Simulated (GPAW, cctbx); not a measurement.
# CaS under hydrostatic strain (PBE): the mean inner potential

Strain changes the phase that electron holography measures. Question: does V₀ of CaS scale with the atom density n, as it must for free atoms?

CaS (Fm-3m, 8 atoms in the cube) is run at 7 fixed lattice constants; settings at the smallest: PBE, 600 eV, 7×7×7 k-points, Fermi–Dirac width 0.02 eV. All densities: GPAW, PBE, all-electron density rebuilt from PAW, static atoms, no spin–orbit coupling; “free” means superposed spherical PBE atoms. V₀ of the crystal comes from an unrelaxed slab of 16 atoms, normal [001] (PBE, 500 eV, 3×3×1 k-points, Fermi–Dirac width 0.02 eV).

```
 a (Å)  n (atoms per 100 Å³)  V₀ free (V)  V₀ crystal (V)
5.4912                 4.832        16.77           12.31
5.5770                 4.612        16.00           11.78
5.6514                 4.432        15.38           11.36
5.7200                 4.275        14.83           10.97
5.8687                 3.958        13.73           10.17
5.9488                 3.800        13.19            9.79
```

**Problem.** Fit V₀ of the crystal against n and predict it at a = 5.7944 Å.

Take x = n − 4.3. Least squares by hand for V₀ = A + B·x, n = 6: Σx = 0.1090, Σy = 66.380, Σx² = 0.76538, Σxy = 3.076. B = (nΣxy − ΣxΣy)/(nΣx² − (Σx)²) = 2.450, A = (Σy − BΣx)/n = 11.019. Residuals: -0.01, 0.00, +0.02, +0.01, -0.01, 0.00 V.

At x = -0.188 the line gives 10.56 V.

The withheld run gives 10.57 V: the line misses by -0.01 V, on a range of 2.53 V across the series. Its full row: a (Å) 5.7944, n (atoms per 100 Å³) 4.112, V₀ free (V) 14.27, V₀ crystal (V) 10.57.

Free atoms give V₀ ∝ n exactly (3.470 V per unit of n). The crystal follows n^0.96, close to proportion. Bonding and surfaces lower V₀ by 26 % at the largest cell and 27 % at the smallest. The slab's surface dipoles are part of these values.

Wall times in the study that this comes from, which may hold more runs than are used here (CaS), on shared hosts:

| program | run | level | atoms | k-mesh | cutoff | hardware | runs | wall time |
| --- | --- | --- | --- | --- | --- | --- | --- | --- |
| GPAW | SCF and density | PBE | 2 | 7×7×7 | 600 eV | 4 MPI ranks of Arm Neoverse N1 | 7 | 8.5 to 12 s each |
| cctbx | structure factors | – | – | – | – | 1 thread of Arm Neoverse N1 | 7 | 0.43 to 0.58 s each |
| GPAW | slab of the crystal | PBE | – | 3×3×1 | 500 eV | 4 MPI ranks of Arm Neoverse N1 | 7 | 61 to 73 s each |

Each time is that of one step. Some steps read the files of earlier runs, which need not all be listed here.

[Logs are printed without paths, hosts, clocks, repeated set-up lines and the standing remarks that a program may print on its own settings, such as how far it seeks lower states.]
